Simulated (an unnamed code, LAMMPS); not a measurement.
# A ladder of settings on liquid Li2CO3 at 1100 K (114 atoms), part 2 of 3

One fixed geometry of liquid Li2CO3 at 1100 K (114 atoms) is solved on a ladder of settings. A setting counts as converged where the r.m.s. difference of forces stays under 1 % of the r.m.s. force.

unnamed code; Kohn-Sham DFT, PBE, PAW (set soft_2), plane waves.

The cell: 19 C, 57 O and 38 Li. The starting topology of bonds comes from the classical model. Sampling is at Γ alone, for a cell whose shortest periodic width is 11 Å.

So far. Step 4 (Support functions low): Forces differ from the reference by 6.3 meV/Å r.m.s., 0.24 % of their size, well within a tolerance of 1 %; the energy by -4.9 meV/atom and the pressure by -0.033 GPa. It took 4.8 min and 13 cycles; the reference's time can't be set against it, since the two runs asked for unlike analyses.

## Step 5: Cutoff 250 eV

A lower cutoff means fewer plane waves; the question is what that does to the forces. It goes from 420 to 250 eV.

This step: Kohn-Sham DFT, PBE, PAW (set soft_2), plane waves (unnamed code).

Input file input.yaml:

```yaml
crystal:
  lattice:
    - [10.9164, 0.0, 0.0]
    - [0.0, 10.9164, 0.0]
    - [0.0, 0.0, 10.9164]
  atoms:
    [... the 114 atom lines of step 3 ...]
kpoints:
  mp_grid: { grid: [1, 1, 1] }
hamiltonian:
  xc: pbe
scf:
  occupations: { method: fermi_dirac, width: 0.025 }
output:
  forces: true
  stress: true
  populations: intrinsic
  dos:
    method: { smearing: { sigma: 0.08 } }
    de: 0.1
    projected: { site_lists: { C: [C], Li: [Li], O: [O] } }
  eigenvalues: true
basis:
  ecutwfc: "250 eV"
```

Started as:

```sh
> dft run input.yaml --threads 4 --pin off --max-ram 8192MiB --backend cpu --events-out ev --progress --plain --runs-dir out
```

Numbers of over 12 decimals in the logs are rounded to 6 here.

What it wrote:

```text
Warning: basis.ecutwfc = 250 eV is below the records' recommended 420 eV, and the density's cutoff is lower with it unless basis.ecutrho_ratio is high enough to keep the records' density cutoff: compare with a run at a higher cutoff
[...]
Crystal: 114 atoms, lattice volume = 1300.883 Å³
Basis set: ecut = 250 eV, 11753 PW (Γ), exchange–correlation on 120×120×120 points (8 copies of the dense FFT grid, shifted against one another)
Bands: 380, of which v1, the nominal top of the filled ones, is band 266 counted from 1 (265 counted from 0)
Symmetry: 1 space group operations
[...]
k-points: 1
[...]
SCF iter   1: F=—  HF=-44812.833173 eV  |F-HF|=—  |Δ(HF+E_count)|=         —  Δρ=4.90e-2  dr2=9.21e0  ethr=1.77e-3  ⟨swp⟩=5.0  Hψ=1416  notcnv=0  defer=106
[...]
SCF iter  12: F=-44810.646933 eV  HF=-44810.646933 eV  |F-HF|=5.97e-9  |Δ(HF+E_count)|=   5.48e-9  Δρ=1.40e-6  dr2=2.06e-8  ethr=1.88e-11  ⟨swp⟩=4.0  Hψ=1018  notcnv=0
SCF 1 converged in 12 iterations: F = -44810.646933 eV  dr2 = 2.06e-8
[...]
SCF converged after 12 iterations
Free energy (F): -44810.646933 eV
[...]
Internal energy: -44810.646933 eV  (E = F + TS)
E sigma→0 (E₀):  -44810.646933 eV
Fermi energy:    3.603231 eV
[...]
--- Forces (eV/Å), atoms counted from 1 ---
  atom   1  C      0.73102121    -5.30115350    -4.32394432
  atom   2  O      2.71068436    -1.39201793    -1.34842964
  atom   3  O     -2.15889998    13.53226566    -0.14952818
  atom   4  O     -1.47653231    -6.57355193     5.82600453
  atom   5  C      2.99926424    -0.47994617    -2.08870920
  atom   6  O      1.61876103     1.29876945    -2.46677943
  atom   7  O     -3.95510925     0.00885480     3.56641185
  atom   8  O      0.32051607    -1.34468762     1.15446367
  atom   9  C     -0.11607089     2.44222148    -1.47396261
  atom  10  O      3.81445553    -1.18507512     1.67002016
  atom  11  O     -0.76215004    -3.52682416     0.52175912
  atom  12  O     -2.59856863     2.07707323    -0.23655185
  atom  13  C     -0.66776540    -6.09622775     4.63096711
  atom  14  O      0.36836514     0.54955914    -0.21466436
[...]
atom 113  Li    -0.14071711     1.16649535    -0.27513260
  atom 114  Li     0.96272739    -0.10361862    -0.38026552
  max |Σ_I F_I| component: 5.60e-4 eV/Å
--- Stress (GPa, compression-positive) ---
        6.433696      -2.115815      -0.725068
       -2.115817       6.670128      -2.022496
       -0.725067      -2.022499       9.837846
  P = ⅓ Tr σ = 7.6472 GPa (76.472 kbar)
--- Band table (eV) ---
[...]
--- intrinsic populations: 114 sites ---
  site symbol       q [e]
     0      C      3.3252
     1      O      6.7788
     2      O      6.6476
[...]
113     Li      2.2253
  spilling = -0.000000 (of n_electrons = 532.000000)
```

It took 24 s on 4 threads of Arm Neoverse N1, shared host; peak memory 0.96 GiB; 88 s of CPU time.

The program notes that the cutoff lies under the one recommended for these potentials.

Forces differ from the reference by 270 meV/Å r.m.s., 10 % of their size, far over a tolerance of 1 %; the energy by +1040 meV/atom, the pressure by -0.20 GPa and the gap by +0.017 eV. The setting is coarser than the default on purpose.

## Step 6: Functional r2SCAN (500 eV)

The meta-GGA r2SCAN uses the kinetic energy density as well as the density and its gradient. Besides, the cutoff goes from 420 to 500 eV.

This step: Kohn-Sham DFT, r2SCAN, PAW (set soft_2), plane waves (unnamed code).

input.yaml, the sections that differ from step 5:

```yaml
hamiltonian:
  xc: r2scan
output:
  forces: true
  stress: true
  populations: true
  dos:
    method: { smearing: { sigma: 0.1 } }
    de: 0.1
    projected: { site_lists: { C: [C], Li: [Li], O: [O] } }
  eigenvalues: true
# crystal, kpoints, scf: as in step 5
# basis: removed
```

What it wrote:

```text
[...]
Crystal: 114 atoms, lattice volume = 1300.883 Å³
Basis set: ecut = 500 eV, 33059 PW (Γ), exchange–correlation on 320×320×320 points (64 copies of the dense FFT grid, shifted against one another)
Bands: 380, of which v1, the nominal top of the filled ones, is band 266 counted from 1 (265 counted from 0)
Symmetry: 1 space group operations
[...]
k-points: 1
[...]
SCF iter   1: F=—  HF=-45027.068610 eV  |F-HF|=—  |Δ(HF+E_count)|=         —  Δρ=9.78e-3  dr2=1.28e0  dr2_τ=1.18e1  ethr=1.77e-3  ⟨swp⟩=6.0  Hψ=1617  notcnv=0  defer=56
[...]
SCF iter  10: F=—  HF=-45028.983797 eV  |F-HF|=—  |Δ(HF+E_count)|=   2.98e-7  Δρ=3.47e-6  dr2=1.43e-7  dr2_τ=1.99e-8  ethr=1.88e-11  ⟨swp⟩=15.0  Hψ=2313  notcnv=0
SCF iter  11: F=-45028.983797 eV  HF=-45028.983797 eV  |F-HF|=1.20e-8  |Δ(HF+E_count)|=   3.03e-8  Δρ=7.59e-7  dr2=8.63e-9  dr2_τ=7.97e-10  ethr=1.88e-11  ⟨swp⟩=4.0  Hψ=1049  notcnv=0
SCF 1 converged in 11 iterations: F = -45028.983797 eV  dr2 = 8.63e-9
[...]
SCF converged after 11 iterations
Free energy (F): -45028.983797 eV
[...]
Internal energy: -45028.983797 eV  (E = F + TS)
E sigma→0 (E₀):  -45028.983797 eV
Fermi energy:    3.375503 eV
[...]
Σ components = -45028.983797   (vs F -45028.983797, Δ=0.00e0)
--- Forces (eV/Å), atoms counted from 1 ---
  atom   1  C      0.84411365    -6.22294894    -4.92282982
  atom   2  O      2.51706841    -1.19260607    -0.82240727
  atom   3  O     -2.30847613    14.16006690    -0.05213390
  atom   4  O     -1.31174261    -6.43010242     5.74195943
[...]
atom 114  Li     1.02197834    -0.08523338    -0.42791870
  max |Σ_I F_I| component: 3.10e-4 eV/Å
--- Stress (GPa, compression-positive) ---
        3.304283      -2.604598      -0.896284
       -2.604601       3.859596      -2.029225
       -0.896284      -2.029223       7.522238
  P = ⅓ Tr σ = 4.8954 GPa (48.954 kbar)
--- Band table (eV) ---
[...]
--- Löwdin populations: 114 sites ---
  site symbol       q [e]
     0      C      3.2669
     1      O      6.7023
     2      O      6.5666
[...]
113     Li      2.2210
  spilling = 0.010064 (of n_electrons = 532.000000)
```

Wall time 96 s (4 threads); peak memory 3.3 GiB; 6.2 min of CPU time.

Forces differ from the reference by 230 meV/Å r.m.s., 8.9 % of their size; the pressure by -3.0 GPa and the gap by +0.41 eV. It took 96 s and 11 cycles; the reference's time can't be set against it, since the two runs asked for unlike analyses.

## Step 7: Functional LDA

LDA has no gradient correction and tends to overbind.

This step: Kohn-Sham DFT, LDA, PAW (set soft_2), plane waves (unnamed code).

input.yaml, the sections that differ from step 6:

```yaml
hamiltonian:
  xc: lda
output:
  forces: true
  stress: true
  populations: intrinsic
  dos:
    method: { smearing: { sigma: 0.08 } }
    de: 0.1
    projected: { site_lists: { C: [C], Li: [Li], O: [O] } }
  eigenvalues: true
# crystal, kpoints, scf: as in step 6
```

What it wrote:

```text
[...]
Crystal: 114 atoms, lattice volume = 1300.883 Å³
Basis set: ecut = 420 eV, 25413 PW (Γ)
Bands: 380, of which v1, the nominal top of the filled ones, is band 266 counted from 1 (265 counted from 0)
Symmetry: 1 space group operations
[...]
k-points: 1
[...]
SCF iter   1: F=—  HF=-43969.204909 eV  |F-HF|=—  |Δ(HF+E_count)|=         —  Δρ=1.13e-2  dr2=1.52e0  ethr=1.77e-3  ⟨swp⟩=6.0  Hψ=1621  notcnv=0  defer=42
[...]
SCF iter  10: F=—  HF=-43968.550017 eV  |F-HF|=—  |Δ(HF+E_count)|=   6.38e-8  Δρ=4.07e-6  dr2=2.35e-7  ethr=2.92e-10  ⟨swp⟩=2.0  Hψ=488  notcnv=0  defer=110
SCF iter  11: F=-43968.550017 eV  HF=-43968.550017 eV  |F-HF|=1.19e-8  |Δ(HF+E_count)|=   9.81e-8  Δρ=1.70e-6  dr2=4.62e-8  ethr=1.88e-11  ⟨swp⟩=14.0  Hψ=2214  notcnv=0
SCF 1 converged in 11 iterations: F = -43968.550017 eV  dr2 = 4.62e-8
[...]
SCF converged after 11 iterations
Free energy (F): -43968.550017 eV
[...]
Internal energy: -43968.550017 eV  (E = F + TS)
E sigma→0 (E₀):  -43968.550017 eV
Fermi energy:    3.186979 eV
[...]
Σ components = -43968.550017   (vs F -43968.550017, Δ=0.00e0)
--- Forces (eV/Å), atoms counted from 1 ---
  atom   1  C      0.97408781    -6.17824384    -4.79408117
  atom   2  O      2.32396414    -1.10132382    -0.71515750
  atom   3  O     -2.24086132    13.59927641    -0.06209655
  atom   4  O     -1.27462016    -6.17039642     5.52377823
[...]
atom 114  Li     0.98601521    -0.14364977    -0.34711324
  max |Σ_I F_I| component: 2.28e-4 eV/Å
--- Stress (GPa, compression-positive) ---
        0.544521      -2.601248      -0.835114
       -2.601248       1.131901      -1.963100
       -0.835114      -1.963100       4.680863
  P = ⅓ Tr σ = 2.1191 GPa (21.191 kbar)
--- Band table (eV) ---
[...]
--- intrinsic populations: 114 sites ---
  site symbol       q [e]
     0      C      3.3731
     1      O      6.7519
     2      O      6.6184
[...]
113     Li      2.2449
  spilling = 0.000000 (of n_electrons = 532.000000)
```

The job ended after 38 s (4 threads; peak memory 1.6 GiB).

Forces differ from the reference by 312 meV/Å r.m.s., 12 % of their size; the pressure by -5.7 GPa and the gap by -0.046 eV.

## Step 8: Cutoff 300 eV

The basis is cut, and this run measures the price in accuracy. It goes from 420 to 300 eV.

This step: Kohn-Sham DFT, PBE, PAW (set soft_2), plane waves (unnamed code).

input.yaml, the sections that differ from step 7:

```yaml
hamiltonian:
  xc: pbe
output:
  forces: true
  stress: true
  populations: true
  dos:
    method: { smearing: { sigma: 0.1 } }
    de: 0.1
    projected: { site_lists: { C: [C], Li: [Li], O: [O] } }
  eigenvalues: true
basis:
  ecutwfc: "300 eV"
# crystal, kpoints, scf: as in step 7
```

What it wrote:

```text
[...]
Crystal: 114 atoms, lattice volume = 1300.883 Å³
Basis set: ecut = 300 eV, 15419 PW (Γ), exchange–correlation on 128×128×128 points (8 copies of the dense FFT grid, shifted against one another)
Bands: 380, of which v1, the nominal top of the filled ones, is band 266 counted from 1 (265 counted from 0)
Symmetry: 1 space group operations
[...]
k-points: 1
[...]
SCF iter   1: F=—  HF=-44899.950128 eV  |F-HF|=—  |Δ(HF+E_count)|=         —  Δρ=1.71e-2  dr2=1.06e0  ethr=1.77e-3  ⟨swp⟩=6.0  Hψ=1617  notcnv=0  defer=48
[...]
SCF iter  11: F=-44899.987446 eV  HF=-44899.987446 eV  |F-HF|=2.54e-8  |Δ(HF+E_count)|=   1.17e-7  Δρ=1.30e-6  dr2=2.62e-8  ethr=1.88e-11  ⟨swp⟩=15.0  Hψ=2073  notcnv=0
SCF 1 converged in 11 iterations: F = -44899.987446 eV  dr2 = 2.62e-8
[...]
SCF converged after 11 iterations
Free energy (F): -44899.987446 eV
[...]
Internal energy: -44899.987446 eV  (E = F + TS)
E sigma→0 (E₀):  -44899.987446 eV
Fermi energy:    3.588981 eV
[...]
--- Forces (eV/Å), atoms counted from 1 ---
  atom   1  C      1.20524251    -5.98770074    -4.61154100
  atom   2  O      2.80270958    -1.37766422    -1.43491679
  atom   3  O     -2.56967458    14.36513751    -0.08573801
  atom   4  O     -1.68660505    -6.61296798     6.07401621
  atom   5  C      3.33458228    -0.45164853    -2.33105709
  atom   6  O      1.67481213     1.31412429    -2.62536261
  atom   7  O     -4.38491020    -0.05479271     3.77248476
  atom   8  O      0.37381779    -1.49164296     1.27918232
  atom   9  C     -0.01179334     2.80490373    -1.48070326
  atom  10  O      3.91506884    -1.23954615     1.74494425
  atom  11  O     -1.00768789    -4.02711700     0.44145341
  atom  12  O     -2.63282991     2.28865218    -0.18724711
  atom  13  C     -0.78024082    -6.92356100     5.17385924
  atom  14  O      0.29607256     0.54556182    -0.35086276
[...]
atom 113  Li    -0.13879498     1.21247191    -0.28501613
  atom 114  Li     0.97040157    -0.09063999    -0.41184213
  max |Σ_I F_I| component: 4.59e-4 eV/Å
--- Stress (GPa, compression-positive) ---
        7.180517      -2.251546      -0.920411
       -2.251548       7.251403      -2.114211
       -0.920409      -2.114215      11.049596
  P = ⅓ Tr σ = 8.4938 GPa (84.938 kbar)
--- Band table (eV) ---
[...]
--- Löwdin populations: 114 sites ---
  site symbol       q [e]
     0      C      3.2977
     1      O      6.6891
     2      O      6.5497
[...]
113     Li      2.2277
  spilling = 0.009901 (of n_electrons = 532.000000)
```

The job ended after 26 s (4 threads; peak memory 1.2 GiB).

Forces differ from the reference by 110 meV/Å r.m.s., 4.2 % of their size, over a tolerance of 1 %; the energy by +256 meV/atom and the pressure by +0.65 GPa. The setting is coarser than the default on purpose.

## Step 9: Support functions medium

The cell is solved in localised support functions. Besides, the program derives a nominal cutoff of 464 eV for this run, against the reference's 420.

This step: Kohn-Sham DFT, PBE, PAW (set soft_2), localised support functions (medium) (unnamed code).

input.yaml, as its differences from that of step 8:

```diff
@@ -13,2 +13,4 @@
   occupations: { method: fermi_dirac, width: 0.025 }
+  eigensolver: { kind: { support_functions: { accuracy: medium } } }
+  max_iter: 150
 output:
@@ -22,3 +24 @@
   eigenvalues: true
-basis:
-  ecutwfc: "300 eV"
```

What it wrote:

```text
[...]
Warning: basis.ecutwfc = 464 eV, auto-derived: no grid that the accuracy of the support functions lays serves the files at the lower one that their records recommend; a deck with other species or settings can derive another value
[...]
Crystal: 114 atoms, lattice volume = 1300.883 Å³
Basis set: ecut = 464 eV, 29423 PW (Γ), exchange–correlation on 160×160×160 points (8 copies of the dense FFT grid, shifted against one another)
Bands: 320, of which v1, the nominal top of the filled ones, is band 266 counted from 1 (265 counted from 0)
Symmetry: 1 space group operations
k-points: 1
[...]
SCF iter   1: F=—  HF=-44924.065146 eV  |F-HF|=—  |Δ(HF+E_count)|=         —  Δρ=9.67e-2  dr2=1.06e2  ethr=1.00e-1
[...]
SCF iter  14: F=—  HF=-44929.703382 eV  |F-HF|=—  |Δ(HF+E_count)|=   9.29e-4  Δρ=1.36e-5  dr2=3.65e-6  ethr=2.19e-9  κ⁻¹=7.0e-5(r=7)
SCF iter  15: F=-44929.704113 eV  HF=-44929.704113 eV  |F-HF|=1.05e-7  |Δ(HF+E_count)|=   7.31e-4  Δρ=5.76e-6  dr2=9.07e-7  ethr=6.87e-10
SCF 1 converged in 15 iterations: F = -44929.716964 eV  dr2 = 9.07e-7
[...]
SCF converged after 15 iterations
[...]
Free energy (F): -44929.716964 eV
[...]
Internal energy: -44929.716964 eV  (E = F + TS)
E sigma→0 (E₀):  -44929.716964 eV
Fermi energy:    3.587168 eV
[...]
Σ components = -44929.716964   (vs F -44929.716964, Δ=0.00e0)
--- Forces (eV/Å), atoms counted from 1 ---
  atom   1  C      1.28179336    -6.27188769    -4.71318350
  atom   2  O      2.69680855    -1.32744374    -1.24968438
  atom   3  O     -2.62738818    14.57974585    -0.09346885
  atom   4  O     -1.60615641    -6.59529790     5.97131650
[...]
atom 114  Li     0.97251180    -0.07741993    -0.41494218
  max |Σ_I F_I| component: 4.35e-3 eV/Å
--- Stress (GPa, compression-positive) ---
        6.367710      -2.390074      -0.935064
       -2.390071       6.643184      -2.125649
       -0.935066      -2.125664      10.431244
  P = ⅓ Tr σ = 7.8140 GPa (78.140 kbar)
--- Band table (eV) ---
[...]
--- Löwdin populations: 114 sites ---
  site symbol       q [e]
     0      C      3.3125
     1      O      6.6786
     2      O      6.5398
[...]
113     Li      2.2303
  spilling = 0.010346 (of n_electrons = 532.000000)
[...]
```

Run time: 5.3 min. Hardware: 4 threads; peak memory 3.1 GiB.

Keys that differ from the reference: support_functions.accuracy = "medium" and scf.max_iter = 150.

Forces differ from the reference by 6.3 meV/Å r.m.s., 0.24 % of their size, well within a tolerance of 1 %; the energy by -5.0 meV/atom and the pressure by -0.032 GPa. It took 5.3 min and 15 cycles; the reference's time can't be set against it, since the two runs asked for unlike analyses.

## Step 10: All settings compared

Each row is set against the plane-wave reference (Kohn-Sham DFT, PBE, PAW (set soft_2), plane waves; r.m.s. force component 2.59 eV/Å). Energies are set beside the reference only for runs with its functional, potentials and electron count. The program adds a Pulay correction for the finite basis to its stress, so pressure follows the cutoff otherwise than in a code without one. Times are for 4 threads of Arm Neoverse N1, shared host. The reference's time includes grids, which some other runs skip.

| run | Δ force, r.m.s. (meV/Å) | share of r.m.s. force (%) | Δ energy (meV/atom) | Δ pressure (GPa) | Δ gap (eV) | cycles | time | host memory (GiB) |
| --- | --- | --- | --- | --- | --- | --- | --- | --- |
| reference | - | - | - | - | - | 11 | 44 s | 1.6 |
| support functions low | 6.33 | 0.244 | -4.94 | -0.033 | 1.0e-4 | 13 | 4.8 min | 3.0 |
| cutoff 250 eV | 270 | 10.4 | 1040 | -0.198 | 0.0168 | 12 | 24 s | 0.96 |
| functional r2SCAN (500 eV) | 230 | 8.89 | - | -2.95 | 0.415 | 11 | 96 s | 3.3 |
| functional LDA | 312 | 12.1 | - | -5.73 | -0.0465 | 11 | 38 s | 1.6 |
| cutoff 300 eV | 110 | 4.25 | 256 | 0.648 | -0.0019 | 11 | 26 s | 1.2 |
| support functions medium | 6.28 | 0.242 | -4.95 | -0.0315 | 3.0e-4 | 15 | 5.3 min | 3.1 |

[end of part 2 of 3]

[Logs are printed without paths, hosts, clocks, repeated set-up lines and the standing remarks that a program may print on its own settings, such as how far it seeks lower states.]

[Hosts, paths, dates, database ids (printed as entryN), source tags and the programs' standing remarks are cut or masked in the printed files.]
